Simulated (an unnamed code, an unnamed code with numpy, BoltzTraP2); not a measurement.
# Band extrema and thermoelectric coefficients of Li3TeI (invented, started as antiperovskite)

Wanted: the gap, valleys, effective masses and constant-relaxation-time transport of Li3TeI (invented, started as antiperovskite).

Method: DFT PBE, scalar-relativistic, plane waves, PAW, in the unnamed code.

Most raw output is cut from this account.

**1. The starting structure**

The structure is cubic, space group Pm-3m (No. 221). Conventional cell: a = 5.940 Å, b = 5.940 Å, c = 5.940 Å, α = 90.00°, β = 90.00°, γ = 90.00°. Nearest to I lie 12 Li at 4.20 Å. Nearest to Te lie 6 Li at 2.97 Å. Nearest to Li lie 2 Te at 2.97 Å. Farther neighbours and most contacts between anions are not listed.

**2. A first look on a coarse mesh**

A coarse mesh with broad smearing shows cheaply whether there is a gap and how far the cell is from rest. The later settings follow from it.

input.yaml reads:

```yaml
crystal:
  lattice:
    - [5.94, 0.0, 0.0]
    - [0.0, 5.94, 0.0]
    - [0.0, 0.0, 5.94]
  atoms:
    - { symbol: I, position: [0.0, 0.0, 0.0] }
    - { symbol: Te, position: [0.5, 0.5, 0.5] }
    - { symbol: Li, position: [0.5, 0.5, 0.0] }
    - { symbol: Li, position: [0.5, 0.0, 0.5] }
    - { symbol: Li, position: [0.0, 0.5, 0.5] }
kpoints:
  mp_grid: { grid: [4, 4, 4] }
hamiltonian:
  xc: pbe
scf:
  occupations: { method: gaussian, width: 0.1 }
output:
  forces: true
  stress: true
  eigenvalues: true
```

Command:

```
dft run input.yaml --threads 4 --pin off --max-ram 9216MiB --backend cpu --events-out ev --progress --plain --runs-dir out
```

Wall time 0.86 s (4 threads of Arm Neoverse V2, shared host); peak memory 0.51 GiB; 2.9 s of CPU time.

Numbers from this step:

| Quantity | Value |
| --- | --- |
| free energy | -15110.8735 eV |
| pressure | -3.099 GPa |
| energy per atom | -3022.1747 eV |
| volume per atom | 41.92 Å³ |
| VBM k | 0, -0.5, -0.5 |
| CBM k | 0, 0, 0 |
| gap on the ground-state mesh | 2.404 eV |
| direct gap on the ground-state mesh | 2.485 eV |

The cell starts stretched (-3.1 GPa), and the mesh shows a gap of 2.40 eV.

**3. Relaxing the structure, k-mesh 6×6×6**

Gaps and masses hang on the geometry, which is therefore relaxed at this level first.

input.yaml, the sections that differ from step 2:

```yaml
kpoints:
  mp_grid: { grid: [6, 6, 6] }
scf:
  occupations: { method: gaussian, width: 0.02 }
relax:
  adjacent_minimum: "off"
  f_tol: 0.005
  max_steps: 80
  cell: { stress_tol: 0.05 }
# crystal, hamiltonian, output: as in step 2
```

It took 9.1 s on 4 threads; peak memory 0.56 GiB; 33 s of CPU time.

The steps of the relaxation:

| step | energy less that of the first step (eV) | largest force component (eV/Å) | pressure (GPa) | volume (Å³) |
| --- | --- | --- | --- | --- |
| 1 | 0.0000 | 0.0000 | -3.10 | 209.58 |
| 2 | -0.5165 | 0.0000 | -2.43 | 180.40 |
| 3 | -0.8026 | 0.0000 | -0.79 | 154.06 |
| 4 | -0.8188 | 0.0000 | 0.35 | 144.03 |
| 5 | -0.8216 | 0.0000 | -0.03 | 146.99 |
| 6* | -0.8199 | 0.0000 | -0.03 | 146.99 |

Relaxation steps marked * repeat the geometry before them on a plane-wave basis chosen anew for their cell, so energy and pressure can jump there.

The run keeps the 48 symmetry operations that it works with, so distortions that break them were not tested.

| conventional cell, symmetrised | before | after | change |
| --- | --- | --- | --- |
| a (Å) | 5.940 | 5.277 | -11.2 % |
| b (Å) | 5.940 | 5.277 | -11.2 % |
| c (Å) | 5.940 | 5.277 | -11.2 % |
| volume (Å³/atom) | 41.92 | 29.40 | -29.9 % |

The relaxed structure:

```xyz
5
Lattice="5.2775 0.0000 0.0000 0.0000 5.2775 0.0000 0.0000 0.0000 5.2775" Properties=species:S:1:pos:R:3 pbc="T T T"
I     0.0000    0.0000    0.0000
Te    2.6387    2.6387    2.6387
Li    2.6387    2.6387    0.0000
Li    2.6387    0.0000    2.6387
Li    0.0000    2.6387    2.6387
```

Numbers from this step:

```yaml
free_energy: -15111.6935 eV
pressure: -0.03334 GPa
energy_per_atom: -3022.3387 eV
volume_per_atom: 29.40 Å³
gap_on_the_ground_state_mesh: 3.050 eV
direct_gap_on_the_ground_state_mesh: 3.084 eV
```

The relaxation ends with a pressure of -0.03 GPa.

**4. Relaxation, k-mesh 4×4×4**

This relaxation starts from the cell in which the run before ended, with a plane-wave basis chosen for that cell.

input.yaml, the sections that differ from step 3:

```yaml
crystal:
  lattice:
    - [5.2774751336, 0.0, 0.0]
    - [0.0, 5.2774751336, 0.0]
    - [0.0, 0.0, 5.2774751336]
  atoms:
    - { symbol: I, position: [0.0, 0.0, 0.0] }
    - { symbol: Te, position: [0.5, 0.5, 0.5] }
    - { symbol: Li, position: [0.5, 0.5, 0.0] }
    - { symbol: Li, position: [0.5, 0.0, 0.5] }
    - { symbol: Li, position: [0.0, 0.5, 0.5] }
kpoints:
  mp_grid: { grid: [4, 4, 4] }
output:
  forces: true
  stress: true
  eigenvalues: true
  write_density: true
  write_potential: true
  elf: true
  volumetric_format: npy
# hamiltonian, scf, relax: as in step 3
```

Elapsed: 1.6 s, on 4 threads; peak memory 0.46 GiB; 5.5 s of CPU time.

Little changed from the start: no atom moved by 0.005 Å and no cell edge by 0.1 %.

Numbers from this step:

```yaml
free_energy: -15111.6931 eV
pressure: -0.03202 GPa
energy_per_atom: -3022.3386 eV
```

**5. Tight relaxation**

The runs that follow take small differences, which need a base closer to rest than an ordinary relaxation gives.

input.yaml, the sections that differ from step 4:

```yaml
scf:
  occupations: { method: fixed }
output:
  forces: true
  stress: true
  eigenvalues: true
relax:
  adjacent_minimum: "off"
  f_tol: 0.001
  max_steps: 60
  cell: { stress_tol: 0.01 }
# crystal, kpoints, hamiltonian: as in step 4
```

The job ended after 2.1 s (4 threads; peak memory 0.46 GiB; 7.3 s of CPU time).

Little changed from the start: no atom moved by 0.005 Å and no cell edge by 0.1 %.

A gap read on the k-mesh alone can miss the band edges.

This step gave:

```yaml
free_energy: -15111.6932 eV
pressure: -0.006942 GPa
volume_per_atom: 29.36 Å³
gap_on_the_ground_state_mesh: 3.053 eV
direct_gap_on_the_ground_state_mesh: 3.082 eV
```

**6. Band mesh and path**

Transport needs the bands over the whole zone. They are solved at fixed density on 10×10×10 points, with empty bands.

input.yaml reads:

```yaml
crystal:
  lattice:
    - [5.2749972275, 0.0, 0.0]
    - [0.0, 5.2749972275, 0.0]
    - [0.0, 0.0, 5.2749972275]
  atoms:
    - { symbol: I, position: [0.0, 0.0, 0.0] }
    - { symbol: Te, position: [0.5, 0.5, 0.5] }
    - { symbol: Li, position: [0.5, 0.5, 0.0] }
    - { symbol: Li, position: [0.5, 0.0, 0.5] }
    - { symbol: Li, position: [0.0, 0.5, 0.5] }
kpoints:
  mp_grid: { grid: [4, 4, 4] }
  band_path:
    path:
      - [[0.0, 0.0, 0.0], [0.0, 0.5, 0.0], [0.5, 0.5, 0.0], [0.0, 0.0, 0.0], [0.5, 0.5, 0.5], [0.0, 0.5, 0.0]]
      - [[0.5, 0.5, 0.5], [0.5, 0.5, 0.0]]
    npoints: 8
hamiltonian:
  xc: pbe
scf:
  occupations: { method: gaussian, width: 0.01 }
  n_extra_bands: 11
output:
  eigenvalues: true
  boltztrap: { nscf_kmesh: [10, 10, 10] }
checkpoint:
  read: start.run
  write: ck
  compress: false
  write_wavefunctions: false
  write_every: 100000
```

Wall time 3.7 s (4 threads); peak memory 0.44 GiB; 14 s of CPU time.

This step gave:

- free energy: -15111.6933 eV
- energy per atom: -3022.3387 eV

The electronic bands at the labelled points (eV, zero at the Fermi level of the run; v1 is the highest filled band, c1 the lowest empty one):

| point | v4 | v3 | v2 | v1 | c1 | c2 | c3 | c4 |
| --- | --- | --- | --- | --- | --- | --- | --- | --- |
| Γ | -3.19 | -1.73 | -1.73 | -1.73 | 1.53 | 2.72 | 2.72 | 5.83 |
| halfway | -3.00 | -2.26 | -1.94 | -1.94 | 2.47 | 2.92 | 3.43 | 4.62 |
| X | -2.61 | -2.61 | -2.36 | -2.36 | 3.28 | 3.90 | 4.04 | 4.16 |
| halfway | -2.54 | -2.30 | -1.92 | -1.87 | 2.30 | 3.38 | 3.77 | 3.89 |
| M | -2.47 | -2.24 | -1.53 | -1.53 | 1.56 | 2.92 | 3.28 | 3.28 |
| halfway | -2.83 | -2.48 | -2.05 | -1.64 | 2.41 | 3.29 | 3.86 | 3.92 |
| Γ | -3.19 | -1.73 | -1.73 | -1.73 | 1.53 | 2.72 | 2.72 | 5.83 |
| halfway | -3.15 | -2.03 | -1.97 | -1.97 | 2.87 | 3.46 | 3.46 | 3.72 |
| R | -2.96 | -2.66 | -2.66 | -2.66 | 3.62 | 3.62 | 3.62 | 5.53 |
| halfway | -2.68 | -2.63 | -1.87 | -1.76 | 2.46 | 3.21 | 3.37 | 4.30 |
| X | -2.61 | -2.61 | -2.36 | -2.36 | 3.28 | 3.90 | 4.04 | 4.16 |
| jump to R | -2.96 | -2.66 | -2.66 | -2.66 | 3.62 | 3.62 | 3.62 | 5.53 |
| halfway | -2.64 | -2.57 | -1.96 | -1.96 | 2.51 | 3.41 | 3.41 | 3.73 |
| M | -2.47 | -2.24 | -1.53 | -1.53 | 1.56 | 2.92 | 3.28 | 3.28 |

On this path the gap is indirect, 3.05 eV, with the valence top at M and the conduction bottom at Γ. The least direct gap is 3.08 eV.

**7. Curvature at the band edges**

Central differences along 13 directions give the curvature at each extremum. Two step lengths are used, which the caption names.

input.yaml, the sections that differ from step 6:

```yaml
kpoints:
  mp_grid: { grid: [4, 4, 4] }
output:
  eigenvalues: true
  eigenstates:
    kpoints:
      - [0.0, 0.0, 0.0]
      - [0.006716335, 0.0, 0.0]
      - [0.0, 0.006716335, 0.0]
      - [0.0, 0.0, 0.006716335]
      - [0.004749166, 0.004749166, 0.0]
      - [0.004749166, -0.004749166, 0.0]
      - [0.004749166, 0.0, 0.004749166]
      - [0.004749166, 0.0, -0.004749166]
      [... 151 more points cut here ...]
# crystal, hamiltonian, scf, checkpoint: as in step 6
```

Elapsed: 6.2 s, on 4 threads; peak memory 0.62 GiB; 24 s of CPU time.

This step gave:

```yaml
gap: 3.053 eV
least_direct_gap_at_the_extrema: 3.082 eV
```

Principal masses from central differences at 0.008 and 0.03 1/Å; none where several bands meet, where no mass tensor could be fitted or where the gap at the point is too small for a parabola. Band extrema:

| band | point | k1 | k2 | k3 | valleys in the zone | degeneracy | E - E_VBM (eV) | direct gap there (eV) | m1 (m_e) | m2 (m_e) | m3 (m_e) | DOS mass of one valley (m_e) | conductivity mass (m_e) | non-parabolicity (1/eV) |
| --- | --- | --- | --- | --- | --- | --- | --- | --- | --- | --- | --- | --- | --- | --- |
| conduction | Γ | 0 | 0 | 0 | 1 | 1 | 3.053 | 3.257 | 0.289 | 0.289 | 0.289 | 0.289 | 0.289 | - |
| conduction | M | 0 | -0.5 | -0.5 | 3 | 1 | 3.082 | 3.082 | 0.286 | 0.402 | 0.402 | 0.359 | 0.354 | - |
| valence | M | 0 | -0.5 | -0.5 | 3 | 2 | 0 | 3.082 | - | - | - | - | - | - |

Cartesian directions of the cell. Directional masses, by row:

| band | point | branch from the edge | offset from the edge (eV) | m along 100 (m_e) | m along 010 (m_e) | m along 001 (m_e) | m along 110 (m_e) | m along 101 (m_e) | m along 011 (m_e) | m along 111 (m_e) |
| --- | --- | --- | --- | --- | --- | --- | --- | --- | --- | --- |
| conduction | Γ | 1 | 0 | 0.289 | 0.289 | 0.289 | 0.289 | 0.289 | 0.289 | 0.289 |
| conduction | M | 1 | 0 | 0.285 | 0.402 | 0.402 | 0.334 | 0.334 | 0.402 | 0.354 |
| valence | M | 1 | 0 | 0.678 | 0.806 | 0.806 | 0.743 | 0.743 | 4.35 | 1.55 |
| valence | M | 2 | 0 | 0.678 | 0.761 | 0.761 | 0.72 | 0.72 | 0.429 | 0.489 |

The band alignment (eV, zero at the valence-band maximum):

|  | energy (eV) |
| --- | --- |
| conduction Γ | 3.05 |
| conduction M | 3.08 |
| valence M | 0.00 |
| valence M | 0.00 |

The refined gap is 3.053 eV, within a few meV of the value on the ground-state mesh. Spin–orbit coupling is left out, and with these heavy atoms it can move the edges and change the masses.

**8. Boltzmann transport at constant relaxation time**

The bands are interpolated by star functions and summed on a fine mesh. With rigid bands and one relaxation time τ, the Seebeck coefficient is free of τ and the conductivities scale with it.

This step: DFT PBE, scalar-relativistic, plane waves, PAW (unnamed code with numpy post-processing).

Numbers from this step:

```yaml
hole_density_of_states_mass_at_300_k: 3.68 m_e, all valleys
electron_density_of_states_mass_at_300_k: 0.517 m_e, all valleys; rough where light
gap_used: 3.053 eV
```

Rigid bands, constant relaxation time; rows that the mesh does not resolve are left out; x, y and z agree. Transport, by row, the first 40 of 48 rows:

| T (K) | doping (cm^-3, + holes) | mu - E_VBM (eV) | S x (uV/K) | sigma/tau x (1/(Ω m s)) | kappa_e/tau x (W/(m K s)) | S² sigma/tau x (W/(m K² s)) | R_H, B along z (cm³/C) | Lorenz number (1e-8 V²/K²) | conductivity mass (m_e) | minority/majority carriers | mean S with tau ~ 1/DOS (uV/K) |
| --- | --- | --- | --- | --- | --- | --- | --- | --- | --- | --- | --- |
| 300 | -1.00e21 | 3.441 | -28 | 6.31e19 | 4.54e14 | 4.97e10 | -0.00617 | 2.4 | 0.446 | 2.70e-59 | -11.1 |
| 300 | -3.00e20 | 3.249 | -60 | 2.18e19 | 1.50e14 | 7.84e10 | -0.0207 | 2.29 | 0.388 | 1.60e-55 | -34.1 |
| 300 | -1.00e20 | 3.156 | -111.2 | 7.68e18 | 4.91e13 | 9.50e10 | -0.0623 | 2.13 | 0.367 | 1.70e-53 | -73.5 |
| 300 | -3.00e19 | 3.097 | -189.5 | 2.40e18 | 1.45e13 | 8.60e10 | -0.208 | 2.02 | 0.353 | 5.50e-52 | -122.4 |
| 300 | -1.00e19 | 3.06 | -271.7 | 8.15e17 | 4.97e12 | 6.02e10 | -0.627 | 2.03 | 0.346 | 7.00e-51 | -177.8 |
| 300 | -3.00e18 | 3.025 | -368.7 | 2.47e17 | 1.53e12 | 3.36e10 | -2.09 | 2.06 | 0.342 | 8.90e-50 | -260.6 |
| 300 | -1.00e18 | 2.996 | -461 | 8.28e16 | 5.16e11 | 1.76e10 | -6.29 | 2.08 | 0.34 | 8.30e-49 | -348.3 |
| 300 | -1.00e17 | 2.936 | -658.2 | 8.30e15 | 5.19e10 | 3.59e9 | -62.9 | 2.09 | 0.34 | 8.50e-47 | -543.5 |
| 300 | 1.00e17 | 0.1933 | 875.3 | 3.27e15 | 1.74e10 | 2.50e9 | 52.7 | 1.77 | 0.862 | 8.50e-47 | 808.1 |
| 300 | 1.00e18 | 0.1338 | 676.9 | 3.27e16 | 1.74e11 | 1.50e10 | 5.27 | 1.77 | 0.862 | 8.50e-49 | 609.8 |
| 300 | 3.00e18 | 0.1053 | 582.3 | 9.80e16 | 5.22e11 | 3.32e10 | 1.75 | 1.78 | 0.862 | 9.40e-50 | 515.4 |
| 300 | 1.00e19 | 0.0739 | 478.9 | 3.26e17 | 1.74e12 | 7.49e10 | 0.526 | 1.78 | 0.863 | 8.40e-51 | 412.5 |
| 300 | 3.00e19 | 0.0447 | 385.1 | 9.77e17 | 5.22e12 | 1.45e11 | 0.175 | 1.78 | 0.865 | 9.00e-52 | 320.2 |
| 300 | 1.00e20 | 0.0109 | 284.2 | 3.23e18 | 1.74e13 | 2.61e11 | 0.0521 | 1.8 | 0.873 | 7.30e-53 | 223.8 |
| 300 | 3.00e20 | -0.0247 | 196.6 | 9.46e18 | 5.27e13 | 3.66e11 | 0.017 | 1.86 | 0.894 | 6.20e-54 | 143.7 |
| 300 | 1.00e21 | -0.0787 | 114.1 | 2.91e19 | 1.79e14 | 3.78e11 | 0.00483 | 2.05 | 0.969 | 2.30e-55 | 64.2 |
| 600 | -1.00e21 | 3.433 | -55.8 | 6.20e19 | 8.48e14 | 1.93e11 | -0.00618 | 2.28 | 0.455 | 9.50e-30 | -23.1 |
| 600 | -3.00e20 | 3.235 | -111.1 | 2.12e19 | 2.65e14 | 2.61e11 | -0.0207 | 2.08 | 0.399 | 1.50e-27 | -69.6 |
| 600 | -1.00e20 | 3.129 | -183.6 | 7.41e18 | 8.69e13 | 2.50e11 | -0.0623 | 1.95 | 0.38 | 3.40e-26 | -130.8 |
| 600 | -3.00e19 | 3.047 | -276.9 | 2.27e18 | 2.59e13 | 1.74e11 | -0.208 | 1.9 | 0.372 | 5.50e-25 | -210.3 |
| 600 | -1.00e19 | 2.985 | -368 | 7.64e17 | 8.63e12 | 1.03e11 | -0.625 | 1.88 | 0.369 | 5.60e-24 | -293.8 |
| 600 | -3.00e18 | 2.92 | -470.3 | 2.30e17 | 2.59e12 | 5.08e10 | -2.08 | 1.88 | 0.368 | 6.50e-23 | -392.9 |
| 600 | -1.00e18 | 2.863 | -564.6 | 7.67e16 | 8.64e11 | 2.44e10 | -6.26 | 1.88 | 0.367 | 5.90e-22 | -486.1 |
| 600 | -1.00e17 | 2.743 | -762.8 | 7.67e15 | 8.64e10 | 4.46e9 | -62.6 | 1.88 | 0.367 | 5.90e-20 | -683.8 |
| 600 | 1.00e17 | 0.4541 | 971.2 | 2.66e15 | 2.57e10 | 2.51e9 | 47.1 | 1.61 | 1.06 | 5.90e-20 | 905.4 |
| 600 | 1.00e18 | 0.3351 | 772.8 | 2.66e16 | 2.57e11 | 1.59e10 | 4.71 | 1.61 | 1.06 | 5.90e-22 | 707 |
| 600 | 3.00e18 | 0.2782 | 678.1 | 7.97e16 | 7.70e11 | 3.67e10 | 1.57 | 1.61 | 1.06 | 6.60e-23 | 612.3 |
| 600 | 1.00e19 | 0.2158 | 574.5 | 2.66e17 | 2.57e12 | 8.76e10 | 0.47 | 1.61 | 1.06 | 5.90e-24 | 508.7 |
| 600 | 3.00e19 | 0.1586 | 480.1 | 7.95e17 | 7.69e12 | 1.83e11 | 0.157 | 1.61 | 1.06 | 6.50e-25 | 414.5 |
| 600 | 1.00e20 | 0.0949 | 377.4 | 2.63e18 | 2.56e13 | 3.75e11 | 0.0466 | 1.62 | 1.07 | 5.70e-26 | 312.2 |
| 600 | 3.00e20 | 0.0339 | 285.5 | 7.75e18 | 7.61e13 | 6.32e11 | 0.0152 | 1.64 | 1.09 | 5.80e-27 | 221.4 |
| 600 | 1.00e21 | -0.0418 | 190.9 | 2.43e19 | 2.46e14 | 8.85e11 | 0.00423 | 1.69 | 1.16 | 4.00e-28 | 128.8 |
| 900 | -1.00e21 | 3.419 | -82.2 | 6.02e19 | 1.16e15 | 4.07e11 | -0.0062 | 2.14 | 0.468 | 1.00e-19 | -37.4 |
| 900 | -3.00e20 | 3.21 | -151.5 | 2.04e19 | 3.59e14 | 4.68e11 | -0.0208 | 1.96 | 0.415 | 4.90e-18 | -100.4 |
| 900 | -1.00e20 | 3.085 | -232.6 | 7.08e18 | 1.19e14 | 3.83e11 | -0.0625 | 1.87 | 0.398 | 7.50e-17 | -174.1 |
| 900 | -3.00e19 | 2.977 | -330.7 | 2.16e18 | 3.56e13 | 2.36e11 | -0.209 | 1.83 | 0.392 | 1.00e-15 | -266 |
| 900 | -1.00e19 | 2.887 | -423.6 | 7.23e17 | 1.19e13 | 1.30e11 | -0.626 | 1.82 | 0.39 | 9.60e-15 | -356.2 |
| 900 | -3.00e18 | 2.792 | -526.7 | 2.17e17 | 3.56e12 | 6.03e10 | -2.09 | 1.82 | 0.389 | 1.10e-13 | -458.3 |
| 900 | -1.00e18 | 2.706 | -621.2 | 7.25e16 | 1.19e12 | 2.80e10 | -6.26 | 1.82 | 0.389 | 9.80e-13 | -552.5 |
| 900 | -1.00e17 | 2.528 | -819.6 | 7.25e15 | 1.19e11 | 4.87e9 | -62.6 | 1.82 | 0.389 | 9.90e-11 | -750.6 |

Mean of the diagonal. Table of Seebeck coefficient by p-type doping:

| p-type doping (cm^-3) | 300 K (μV/K) | 600 K (μV/K) | 900 K (μV/K) |
| --- | --- | --- | --- |
| 1.0e17 | 875 | 971 | 1024 |
| 1.0e18 | 677 | 773 | 825 |
| 3.0e18 | 582 | 678 | 731 |
| 1.0e19 | 479 | 574 | 627 |
| 3.0e19 | 385 | 480 | 532 |
| 1.0e20 | 284 | 377 | 429 |
| 3.0e20 | 197 | 286 | 336 |
| 1.0e21 | 114 | 191 | 236 |

The density of states has structure finer than the step of the table below, so its rows give means over 0.2 eV, whole bins alone (the curve runs from -1.5 to 4.54 eV). Peaks (eV: height): -1.26: 5.75, -1.06: 7.36, -0.74: 7.26, -0.22: 10.8, 4.06: 2.94.

Table of density of states by energy, zero at the valence-band maximum; means over each step:

| energy (eV) | density of states (states/eV/cell) |
| --- | --- |
| -1.4 | 4.63 |
| -1.2 | 4.60 |
| -1.0 | 6.10 |
| -0.8 | 5.71 |
| -0.6 | 5.15 |
| -0.4 | 6.73 |
| -0.2 | 7.53 |
| 0.0 | 0.906 |
| 0.2 | 0 |
| 0.4 | 0 |
| 0.6 | 0 |
| 0.8 | 0 |
| 1.0 | 0 |
| 1.2 | 0 |
| 1.4 | 0 |
| 1.6 | 0 |
| 1.8 | 0 |
| 2.0 | 0 |
| 2.2 | 0 |
| 2.4 | 0 |
| 2.6 | 0 |
| 2.8 | 0 |
| 3.0 | 0.0142 |
| 3.2 | 0.308 |
| 3.4 | 0.620 |
| 3.6 | 0.986 |
| 3.8 | 1.53 |
| 4.0 | 2.54 |
| 4.2 | 2.32 |
| 4.4 | 1.62 |

Settings: bands on 10×10×10 points, 416 star functions (5 a point), sums on 70×70×70; no shift of the gap.

The thermal density-of-states mass of electrons, 0.52 mₑ, differs from 0.29 mₑ from the curvature and the valley count: further valleys within a few kT add their states.

(Part 1 of 2 ends here.)

[Launcher and loader lines and one remark on files are left out of these logs.]

[Logs are printed without paths, hosts, clocks, repeated set-up lines and the standing remarks that a program may print on its own settings, such as how far it seeks lower states.]

[Hosts, paths, dates, database ids (printed as entryN), source tags and the programs' standing remarks are cut or masked in the printed files.]
